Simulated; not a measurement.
## Simulated STM of 1T-HfO2 on Pt(111)

What would an STM show on 1T-HfO2 on Pt(111) at several biases?

Calculated with an electronic-structure code; plane-wave DFT, PBE-D3(BJ), built-in PAW, in the first sound run; inputs show where later runs differ.

## Step 1: Set-up

The cell holds 25 atoms: 16 Pt, 6 O and 3 Hf. Cell: a = 5.612 Å, b = 5.612 Å, c = 29.308 Å, α = 90.0°, β = 90.0°, γ = 120.0°. Vacuum lies along c.

## Step 2: Relaxation

The structure is relaxed first, because levels and dipoles at a surface follow the positions of the outer atoms.

Contents of input.yaml:

```yaml
crystal:
  lattice:
    - [5.6118446165, 0.0, 0.0]
    - [-2.8059223083, 4.86, 0.0]
    - [0.0, 0.0, 29.3082300415]
  atoms:
    - { symbol: Pt, position: [0.0, 0.0, 0.2900209255] }
    - { symbol: Pt, position: [0.0, 0.5, 0.2900209255] }
    - { symbol: Pt, position: [0.5, 0.0, 0.2900209255] }
    - { symbol: Pt, position: [0.5, 0.5, 0.2900209255] }
    - { symbol: Pt, position: [0.33333333, 0.16666667, 0.3672420013] }
    - { symbol: Pt, position: [0.33333333, 0.66666667, 0.3672420013] }
    - { symbol: Pt, position: [0.83333333, 0.16666667, 0.3672420013] }
    - { symbol: Pt, position: [0.83333333, 0.66666667, 0.3672420013] }
    - { symbol: Pt, position: [0.16666667, 0.33333333, 0.4444630772] }
    - { symbol: Pt, position: [0.16666667, 0.83333333, 0.4444630772] }
    - { symbol: Pt, position: [0.66666667, 0.33333333, 0.4444630772] }
    - { symbol: Pt, position: [0.66666667, 0.83333333, 0.4444630772] }
    - { symbol: Pt, position: [0.0, 0.0, 0.521684153] }
    - { symbol: Pt, position: [0.0, 0.5, 0.521684153] }
    - { symbol: Pt, position: [0.5, 0.0, 0.521684153] }
    - { symbol: Pt, position: [0.5, 0.5, 0.521684153] }
    - { symbol: O, position: [0.5, 0.5, 0.6240444796] }
    - { symbol: O, position: [0.83333333, 0.16666667, 0.6240444796] }
    - { symbol: O, position: [0.16666667, 0.83333334, 0.6240444796] }
    - { symbol: Hf, position: [0.5, 0.16666667, 0.6670117771] }
    - { symbol: Hf, position: [0.83333333, 0.83333334, 0.6670117771] }
    - { symbol: Hf, position: [0.16666667, 0.5, 0.6670117771] }
    - { symbol: O, position: [0.5, 0.83333334, 0.7099790745] }
    - { symbol: O, position: [0.83333333, 0.5, 0.7099790745] }
    - { symbol: O, position: [0.16666667, 0.16666667, 0.7099790745] }
kpoints:
  mp_grid: { grid: [6, 6, 1] }
hamiltonian:
  xc: pbe
  dispersion: d3bj
scf:
  occupations: { method: fermi_dirac, width: 0.1 }
  convergence: { dr2_threshold: 1.0e-08 }
efield:
  axis: 3
  dipole_correction: true
  ramp_position: 0.97
  ramp_width: 0.06
relax:
  f_tol: 0.015
  max_steps: 90
  constraints: [{ sites: [0, 1, 2, 3, 4, 5, 6, 7] }]
output:
  write_potential: true
  write_density: true
  volumetric_format: npy
```

Started as:

```
> dft run input.yaml --threads 4 --pin off --max-ram 12288MiB --backend cpu --events-out ev --progress --plain --runs-dir out
```

Numbers of over 12 decimals in the logs are rounded to 6 here.

Output:

```text
Engine: dft, x86_64-unknown-linux-gnu
Pseudopotentials: kind: paw
Pseudopotential: Pt, paw, valence charge 18, recommended cutoff 420 eV (normal), Pt.paw
Pseudopotential: O, paw, valence charge 6, recommended cutoff 420 eV (normal), O.paw
Pseudopotential: Hf, paw, valence charge 26, recommended cutoff 420 eV (normal), Hf.paw
Functional definition: PBE
  parameter kappa = 0.804
  parameter beta = 0.066725
  exchange = pbe_x(kappa = kappa, mu = beta*pi^2/3)
  correlation = pbe_c(beta = beta)
Crystal: 25 atoms, lattice volume = 799.340 Å³
Basis set: ecut = 420 eV, 15673 PW (Γ), exchange–correlation on 80×80×400 points (8 copies of the dense FFT grid, shifted against one another)
Bands: 242, of which v1, the nominal top of the filled ones, is band 201 counted from 1 (200 counted from 0)
Symmetry: 3 space group operations
Space group: P3 (ITA 143), of the structure as read, at distance tolerance 9.3e-5 Å
k-points: 8 of 36 (time reversal used)
Non-local potential: Pt, projectors of the file, l = 0: 3, l = 1: 2, l = 2: 2, l = 3: 1
Non-local potential: O, projectors of the file, l = 0: 2, l = 1: 2, l = 2: 1
Non-local potential: Hf, projectors of the file, l = 0: 3, l = 1: 2, l = 2: 2, l = 3: 3
PAW form: soft (Blöchl's): semilocal exchange-correlation on the pseudo side does not see the compensation charge
PAW one-centre angular grid: Pt, 590 points (default); XC on 64 Gauss nodes
PAW one-centre angular grid: O, 110 points (default); XC on 64 Gauss nodes
PAW one-centre angular grid: Hf, 590 points (default); XC on 64 Gauss nodes
Initial density: superposition of atomic densities (neutral atoms: chi_scale 0, normalization atom), corrected by the library's trained network
Initial wavefunctions: pseudopotential atomic-orbital guess
Functional: x = pbe(κ = 0.804, μ = 0.219515), c = pbe(β = 0.066725)
SCF iter   1: F=—  HF=-250953.999107 eV  |F-HF|=—  |Δ(HF+E_count)|=         —  Δρ=5.85e-3  dr2=2.85e0  ethr=1.77e-3  p=-0.219 e·Å  D=-4.95e-2 V/Å  ΔV_dip=1.45 eV  dr2_dipole=1.55e0  V_vac-E_F(+/−)=6.63/5.18 eV  ⟨swp⟩=7.0  Hψ=7498  notcnv=0  defer=111
efield: sawtooth ramp at fractional position 0.9700 (set: `efield.ramp_position`, or a place that a band, a saddle search or an elastic batch's reference lends), width 0.0600; the density the first Hamiltonian is built on has a dipole p = -0.219 e·Å; the dipole correction subtracts the counter field D = -4.95e-2 V/Å, which shifts the + side's vacuum level by +1.45 eV against the − side's; the planar-averaged density in the ramp window peaks in size at 8.4e-6 e/Å³
preconditioner: auto → LDOS  [metal: Δε(μ)=0.011 eV  Ē_g=9.351 eV  σ=0.100 eV  W_gap=0.03  n_scr=190 (ndim 8)  ℏωp=20.8 eV  f_vac=0.493  D(μ)=27.74/eV (n_scr^D=214)  β→1.0]
SCF iter   2: F=—  HF=-250954.063674 eV  |F-HF|=—  |Δ(HF+E_count)|=   6.46e-2  Δρ=6.92e-3  dr2=3.36e0  ethr=7.08e-4  p=0.085 e·Å  D=1.93e-2 V/Å  ΔV_dip=-0.57 eV  dr2_dipole=1.95e0  V_vac-E_F(+/−)=5.21/5.78 eV  ⟨swp⟩=2.0  Hψ=2947  notcnv=0  defer=138
SCF iter   3: F=—  HF=-250953.933924 eV  |F-HF|=—  |Δ(HF+E_count)|=   1.30e-1  Δρ=2.57e-3  dr2=1.81e-1  ethr=7.08e-4  p=-0.025 e·Å  D=-5.64e-3 V/Å  ΔV_dip=0.17 eV  dr2_dipole=2.69e-2  V_vac-E_F(+/−)=5.80/5.63 eV  ⟨swp⟩=2.0  Hψ=2003  notcnv=0  defer=134
SCF iter   4: F=—  HF=-250953.954375 eV  |F-HF|=—  |Δ(HF+E_count)|=   2.05e-2  Δρ=3.55e-3  dr2=1.79e-1  ethr=4.50e-5  p=-0.047 e·Å  D=-1.06e-2 V/Å  ΔV_dip=0.31 eV  dr2_dipole=4.67e-3  V_vac-E_F(+/−)=5.93/5.62 eV  ⟨swp⟩=2.0  Hψ=3307  notcnv=0  defer=127
SCF iter   5: F=—  HF=-250953.930607 eV  |F-HF|=—  |Δ(HF+E_count)|=   2.38e-2  Δρ=7.19e-4  dr2=4.29e-2  ethr=4.45e-5  p=-0.017 e·Å  D=-3.84e-3 V/Å  ΔV_dip=0.11 eV  dr2_dipole=8.22e-3  V_vac-E_F(+/−)=5.78/5.66 eV  ⟨swp⟩=2.0  Hψ=2968  notcnv=0  defer=127
SCF iter   6: F=—  HF=-250953.930254 eV  |F-HF|=—  |Δ(HF+E_count)|=   3.52e-4  Δρ=5.46e-4  dr2=3.66e-2  ethr=1.07e-5  p=-0.016 e·Å  D=-3.58e-3 V/Å  ΔV_dip=0.10 eV  dr2_dipole=1.39e-2  V_vac-E_F(+/−)=5.79/5.68 eV  ⟨swp⟩=2.0  Hψ=2083  notcnv=0  defer=127
SCF iter   7: F=—  HF=-250953.929219 eV  |F-HF|=—  |Δ(HF+E_count)|=   1.04e-3  Δρ=3.05e-4  dr2=9.00e-3  ethr=9.11e-6  p=-0.021 e·Å  D=-4.72e-3 V/Å  ΔV_dip=0.14 eV  dr2_dipole=3.36e-3  V_vac-E_F(+/−)=5.82/5.68 eV  ⟨swp⟩=1.8  Hψ=1950  notcnv=0  defer=127
SCF iter   8: F=—  HF=-250953.928861 eV  |F-HF|=—  |Δ(HF+E_count)|=   3.58e-4  Δρ=1.25e-4  dr2=1.09e-3  ethr=2.24e-6  p=-0.025 e·Å  D=-5.60e-3 V/Å  ΔV_dip=0.16 eV  dr2_dipole=2.96e-4  V_vac-E_F(+/−)=5.84/5.67 eV  ⟨swp⟩=2.0  Hψ=2435  notcnv=0  defer=127
SCF iter   9: F=—  HF=-250953.928832 eV  |F-HF|=—  |Δ(HF+E_count)|=   2.90e-5  Δρ=4.35e-5  dr2=1.16e-4  ethr=2.71e-7  p=-0.027 e·Å  D=-6.12e-3 V/Å  ΔV_dip=0.18 eV  dr2_dipole=6.32e-5  V_vac-E_F(+/−)=5.85/5.67 eV  ⟨swp⟩=2.0  Hψ=2753  notcnv=0  defer=127
SCF iter  10: F=—  HF=-250953.928773 eV  |F-HF|=—  |Δ(HF+E_count)|=   5.94e-5  Δρ=1.82e-5  dr2=3.10e-5  ethr=2.88e-8  p=-0.027 e·Å  D=-6.02e-3 V/Å  ΔV_dip=0.18 eV  dr2_dipole=1.39e-5  V_vac-E_F(+/−)=5.85/5.67 eV  ⟨swp⟩=1.8  Hψ=2456  notcnv=0  defer=127
SCF iter  11: F=—  HF=-250953.928367 eV  |F-HF|=—  |Δ(HF+E_count)|=   4.06e-4  Δρ=8.64e-6  dr2=4.30e-6  ethr=7.72e-9  p=-0.026 e·Å  D=-5.95e-3 V/Å  ΔV_dip=0.17 eV  dr2_dipole=1.03e-6  V_vac-E_F(+/−)=5.85/5.67 eV  ⟨swp⟩=1.6  Hψ=2220  notcnv=0  defer=127
SCF iter  12: F=—  HF=-250953.928367 eV  |F-HF|=—  |Δ(HF+E_count)|=   2.50e-7  Δρ=6.13e-6  dr2=6.48e-7  ethr=1.07e-9  p=-0.026 e·Å  D=-5.92e-3 V/Å  ΔV_dip=0.17 eV  dr2_dipole=2.48e-8  V_vac-E_F(+/−)=5.85/5.67 eV  ⟨swp⟩=2.0  Hψ=2562  notcnv=0  defer=127
SCF iter  13: F=—  HF=-250953.928367 eV  |F-HF|=—  |Δ(HF+E_count)|=   1.57e-7  Δρ=2.93e-6  dr2=2.74e-7  ethr=1.61e-10  p=-0.026 e·Å  D=-5.92e-3 V/Å  ΔV_dip=0.17 eV  dr2_dipole=5.42e-8  V_vac-E_F(+/−)=5.85/5.67 eV  ⟨swp⟩=2.1  Hψ=2674  notcnv=0  defer=127
SCF iter  14: F=—  HF=-250953.928367 eV  |F-HF|=—  |Δ(HF+E_count)|=   6.09e-8  Δρ=1.56e-6  dr2=6.54e-8  ethr=6.81e-11  p=-0.026 e·Å  D=-5.92e-3 V/Å  ΔV_dip=0.17 eV  dr2_dipole=6.94e-9  V_vac-E_F(+/−)=5.85/5.67 eV  ⟨swp⟩=2.0  Hψ=2373  notcnv=0  defer=127
SCF iter  15: F=—  HF=-250953.928368 eV  |F-HF|=—  |Δ(HF+E_count)|=   9.55e-9  Δρ=1.01e-6  dr2=2.70e-8  ethr=1.63e-11  p=-0.026 e·Å  D=-5.93e-3 V/Å  ΔV_dip=0.17 eV  dr2_dipole=4.77e-12  V_vac-E_F(+/−)=5.85/5.67 eV  ⟨swp⟩=2.0  Hψ=2586  notcnv=0  defer=127
SCF iter  16: F=-250953.928368 eV  HF=-250953.928368 eV  |F-HF|=7.51e-9  |Δ(HF+E_count)|=   2.52e-8  Δρ=5.75e-7  dr2=7.16e-9  ethr=2.49e-12  p=-0.026 e·Å  D=-5.92e-3 V/Å  ΔV_dip=0.17 eV  dr2_dipole=2.30e-10  V_vac-E_F(+/−)=5.85/5.67 eV  ⟨swp⟩=8.1  Hψ=13074  notcnv=0
[...]
SCF iter   4: F=—  HF=-250957.750961 eV  |F-HF|=—  |Δ(HF+E_count)|=   7.56e-6  Δρ=2.98e-5  dr2=1.18e-5  ethr=3.64e-8  p=0.090 e·Å  D=2.03e-2 V/Å  ΔV_dip=-0.59 eV  dr2_dipole=1.25e-7  V_vac-E_F(+/−)=5.07/5.66 eV  ⟨swp⟩=2.0  Hψ=2705  notcnv=0  defer=155
SCF iter   5: F=—  HF=-250957.750424 eV  |F-HF|=—  |Δ(HF+E_count)|=   5.37e-4  Δρ=1.06e-5  dr2=1.79e-6  ethr=2.94e-9  p=0.090 e·Å  D=2.03e-2 V/Å  ΔV_dip=-0.59 eV  dr2_dipole=2.02e-8  V_vac-E_F(+/−)=5.07/5.66 eV  ⟨swp⟩=2.9  Hψ=2873  notcnv=0  defer=155
SCF iter   6: F=—  HF=-250957.750424 eV  |F-HF|=—  |Δ(HF+E_count)|=   8.41e-8  Δρ=5.31e-6  dr2=4.99e-7  ethr=4.45e-10  p=0.090 e·Å  D=2.03e-2 V/Å  ΔV_dip=-0.60 eV  dr2_dipole=4.14e-9  V_vac-E_F(+/−)=5.07/5.66 eV  ⟨swp⟩=2.0  Hψ=2661  notcnv=0  defer=155
SCF iter   7: F=—  HF=-250957.750424 eV  |F-HF|=—  |Δ(HF+E_count)|=   8.89e-8  Δρ=2.55e-6  dr2=1.00e-7  ethr=1.24e-10  p=0.090 e·Å  D=2.03e-2 V/Å  ΔV_dip=-0.60 eV  dr2_dipole=2.62e-10  V_vac-E_F(+/−)=5.07/5.66 eV  ⟨swp⟩=2.0  Hψ=2674  notcnv=0  defer=155
SCF iter   8: F=—  HF=-250957.750425 eV  |F-HF|=—  |Δ(HF+E_count)|=   6.44e-8  Δρ=7.86e-7  dr2=1.63e-8  ethr=2.50e-11  p=0.090 e·Å  D=2.03e-2 V/Å  ΔV_dip=-0.60 eV  dr2_dipole=4.65e-10  V_vac-E_F(+/−)=5.07/5.66 eV  ⟨swp⟩=2.0  Hψ=2754  notcnv=0  defer=155
SCF iter   9: F=-250957.750425 eV  HF=-250957.750425 eV  |F-HF|=1.14e-9  |Δ(HF+E_count)|=   1.85e-8  Δρ=4.26e-7  dr2=3.06e-9  ethr=2.49e-12  p=0.090 e·Å  D=2.03e-2 V/Å  ΔV_dip=-0.60 eV  dr2_dipole=9.26e-11  V_vac-E_F(+/−)=5.07/5.66 eV  ⟨swp⟩=9.4  Hψ=13374  notcnv=0
SCF 7 converged in 9 iterations: F = -250957.750425 eV  dr2 = 3.06e-9
relax step   7: F+E_penalty+E_count = -250957.75042452 eV  Δ(F+E_penalty+E_count) = -1.693e-4 eV  max|allowed force component| = 3.530e-3 eV/Å  Δτ_max = 0.0030 Å  (9 SCF iters, accepted)
NSCF: frozen V_eff on 8 k-points
the band table was solved once a step of the walk had ended and its energy, with any forces and stress, was formed, with the checks that follow a solve (8079 applications of the Hamiltonian). They found nothing against the state; the energy, forces and stress were not computed again (output.eigenvalues in the input reference)
WARN: The output density's exchange-correlation potential varies sharply where the density is thin. Do not read a vacuum level from v_tot or v_xc, or from such a field of the output density. On a cell that repeats whose density bears no net charge and no dipole along the vacuum's axis use v_es (v_loc + v_h of the components); under efield.dipole_correction with no amplitude use v_es + v_field, which holds any externa [...]
SCF converged after 9 iterations
Free energy (F): -250957.750425 eV
Harris-Foulkes:  -250957.750425 eV  (|F-HF|=1.14e-9)
Internal energy: -250956.850187 eV  (E = F + TS)
E sigma→0 (E₀):  -250957.300306 eV
Entropy (-TS):   -0.900237 eV (-36.009 meV/atom)
Fermi energy:    6.136627 eV
Dipole field:    D = 0.020320 V/Å  (p = 0.089760 e·Å, saw-weighted, corrected)
Work function:   Φ+ = 5.0665 eV   Φ− = 5.6620 eV
Levels:          The Fermi level and band energies are counted from a zero that moves with the ramp; work functions are not
--- Per-component energies (eV) ---
  E_band       = -8096.221805
  E_kinetic    = 12498.168519
  E_local      = -803571.753754  (includes V_loc(G=0)·N_el)
  E_nonlocal   = -239.093613
  E_hartree    = 394979.970812
  E_xc         = -5519.525740
  E_vxc        = -6192.394200  (∫ρ·V_xc dr)
  E_paw        = -172994.581526  (= ΣΔE_a)
  E_vpaw       = -557.052063  (= ΣTr[D̂ρ^β])
  E_aug_tail   = 0.017951  (compensation charges beyond the density's cutoff)
  E_efield     = 0.000912  (sawtooth field / dipole correction)
  E_vefield    = 5.926483  (∫n·V_field dr)
  E_ewald      = 323901.148005
  E_disp       = -11.201753  (pairwise vdW)
  E_smearing   = -0.900237  (= −TS)
  E_closure    = -0.000000  (closes the sum)
  Σ components = -250957.750425   (vs F -250957.750425, Δ=0.00e0)
--- Forces (eV/Å), atoms counted from 1 ---
  atom   1  Pt     0.00048805     0.00036695    -0.06483740
  atom   2  Pt    -0.00056181     0.00023919    -0.06483740
  atom   3  Pt     0.00007376    -0.00060614    -0.06483740
  atom   4  Pt     0.00000000     0.00000000    -0.06054008
  atom   5  Pt    -0.00329849     0.00338944     0.05399409
  atom   6  Pt     0.00458459     0.00116186     0.05399409
  atom   7  Pt    -0.00000000    -0.00000000     0.09338876
  atom   8  Pt    -0.00128610    -0.00455130     0.05399409
  atom   9  Pt     0.00010251     0.00005891     0.00025801
  atom  10  Pt    -0.00000000     0.00000000     0.00054669
  atom  11  Pt    -0.00010227     0.00005932     0.00025801
  atom  12  Pt    -0.00000023    -0.00011823     0.00025801
  atom  13  Pt     0.00013173     0.00011668    -0.00028890
  atom  14  Pt    -0.00016691     0.00005574    -0.00028890
  atom  15  Pt     0.00003519    -0.00017242    -0.00028890
  atom  16  Pt    -0.00000000     0.00000000     0.00166299
  atom  17  O      0.00000000     0.00000000    -0.00105876
  atom  18  O      0.00000000     0.00000000     0.00051824
  atom  19  O     -0.00000000     0.00000000     0.00037212
  atom  20  Hf    -0.00196734     0.00294072    -0.00080536
  atom  21  Hf    -0.00156307    -0.00317413    -0.00080536
  atom  22  Hf     0.00353041     0.00023341    -0.00080536
  atom  23  O      0.00153641    -0.00289542     0.00004736
  atom  24  O     -0.00327572     0.00011714     0.00004736
  atom  25  O      0.00173930     0.00277828     0.00004736
  max |Σ_I F_I| component: 6.62e-6 eV/Å
--- Band table (eV; the first three rows and the last of 8) ---
  k-point 0: bands = [... 197 lower, 6.3572, 6.3581, 6.6222, 6.6222, 6.6262, 6.6659, 6.6659, 6.6704, ... 37 higher]
  k-point 1: bands = [... 197 lower, 6.1409, 6.1928, 6.2194, 6.2214, 6.3343, 6.4423, 6.4458, 6.4525, ... 37 higher]
  k-point 2: bands = [... 197 lower, 5.8398, 5.8737, 5.9523, 6.1357, 6.1477, 6.1759, 6.2681, 6.4265, ... 37 higher]
  k-point 7: bands = [... 197 lower, 5.5968, 5.7119, 5.7259, 5.7279, 5.8463, 5.8694, 5.8734, 5.9361, ... 37 higher]
--- Relaxed structure (7 steps of the walk, 7 accepted, 0 SCFs on fresh bases) ---
  F+E_penalty+E_count = -250957.75042452 eV   max|allowed force component| = 3.530e-3 eV/Å
  atoms:
    - { symbol: Pt, position: [0.0, -2.2944609420983487e-17, 0.2900209255] }
    - { symbol: Pt, position: [-5.551115123125783e-17, 0.500000, 0.2900209255] }
    - { symbol: Pt, position: [0.5, -2.2944609420579587e-17, 0.2900209255] }
    - { symbol: Pt, position: [0.5, 0.5, 0.2900209255] }
    - { symbol: Pt, position: [0.333333, 0.166667, 0.3672420013] }
    - { symbol: Pt, position: [0.333333, 0.666667, 0.3672420013] }
    - { symbol: Pt, position: [0.833333, 0.166667, 0.3672420013] }
    - { symbol: Pt, position: [0.833333, 0.666667, 0.3672420013] }
    - { symbol: Pt, position: [0.167344, 0.333686, 0.443156] }
    - { symbol: Pt, position: [0.166667, 0.833333, 0.443045] }
    - { symbol: Pt, position: [0.666314, 0.333659, 0.443156] }
    - { symbol: Pt, position: [0.666341, 0.832656, 0.443156] }
    - { symbol: Pt, position: [-0.000533131, -0.00058767, 0.520415] }
    - { symbol: Pt, position: [0.00058767, 0.500055, 0.520415] }
    - { symbol: Pt, position: [0.499945, 0.000533131, 0.520415] }
    - { symbol: Pt, position: [0.5, 0.5, 0.521340] }
    - { symbol: O, position: [0.5, 0.5, 0.618764] }
    - { symbol: O, position: [0.833333, 0.166667, 0.619482] }
    - { symbol: O, position: [0.166667, 0.833333, 0.619464] }
    - { symbol: Hf, position: [0.499997, 0.166399, 0.651996] }
    - { symbol: Hf, position: [0.833601, 0.833598, 0.651996] }
    - { symbol: Hf, position: [0.166402, 0.500003, 0.651996] }
    - { symbol: O, position: [0.499990, 0.832741, 0.685271] }
    - { symbol: O, position: [0.832751, 0.500010, 0.685271] }
    - { symbol: O, position: [0.167259, 0.167249, 0.685271] }
```

Elapsed: 4.8 min, on 4 threads of Intel Xeon Platinum 8488C (Sapphire Rapids), shared host; peak memory 4.1 GiB.

Relaxation path:

| step | energy less that of the first step (eV) | largest force component (eV/Å) |
| --- | --- | --- |
| 1 | 0.0000 | 4.0500 |
| 2 | -3.2614 | 1.6552 |
| 3 | -3.7451 | 0.3541 |
| 4 | -3.7987 | 0.1172 |
| 5 | -3.8187 | 0.1372 |
| 6 | -3.8219 | 0.0288 |
| 7 | -3.8221 | 0.0035 |

Forces are held to the 3 operations that the run works with; a distortion that breaks them can't arise in this run.

The atoms that moved most (Å):

| atom | dx | dy | dz | length |
| --- | --- | --- | --- | --- |
| O23 | 0.002 | -0.003 | -0.724 | 0.724 |
| O25 | 0.002 | 0.003 | -0.724 | 0.724 |
| O24 | -0.003 | 0.000 | -0.724 | 0.724 |
| Hf20 | 0.001 | -0.001 | -0.440 | 0.440 |
| Hf22 | -0.001 | 0.000 | -0.440 | 0.440 |
| Hf21 | 0.001 | 0.001 | -0.440 | 0.440 |
| O17 | 0.000 | 0.000 | -0.155 | 0.155 |
| O19 | 0.000 | 0.000 | -0.134 | 0.134 |

Numbers from this step:

| Property | Result |
| --- | --- |
| energy at zero smearing | -250957.3003 eV |
| work function, upper face | 5.067 eV |
| work function, lower face | 5.662 eV |
| dipole along the normal | 0.08976 e·Å |
| step between the vacuum levels | -0.5955 eV |

The relaxation took 7 steps and lowered the energy by 3.8 eV; the largest force on the free atoms ends at 0.0035 eV/Å.

The work function of the upper face is 5.07 eV.

(Part 1 of 3 ends here.)

[Logs are printed without paths, hosts, clocks, repeated set-up lines and the standing remarks that a program may print on its own settings, such as how far it seeks lower states.]

[Hosts, paths, dates, database ids (printed as entryN), source tags and the programs' standing remarks are cut or masked in the printed files.]
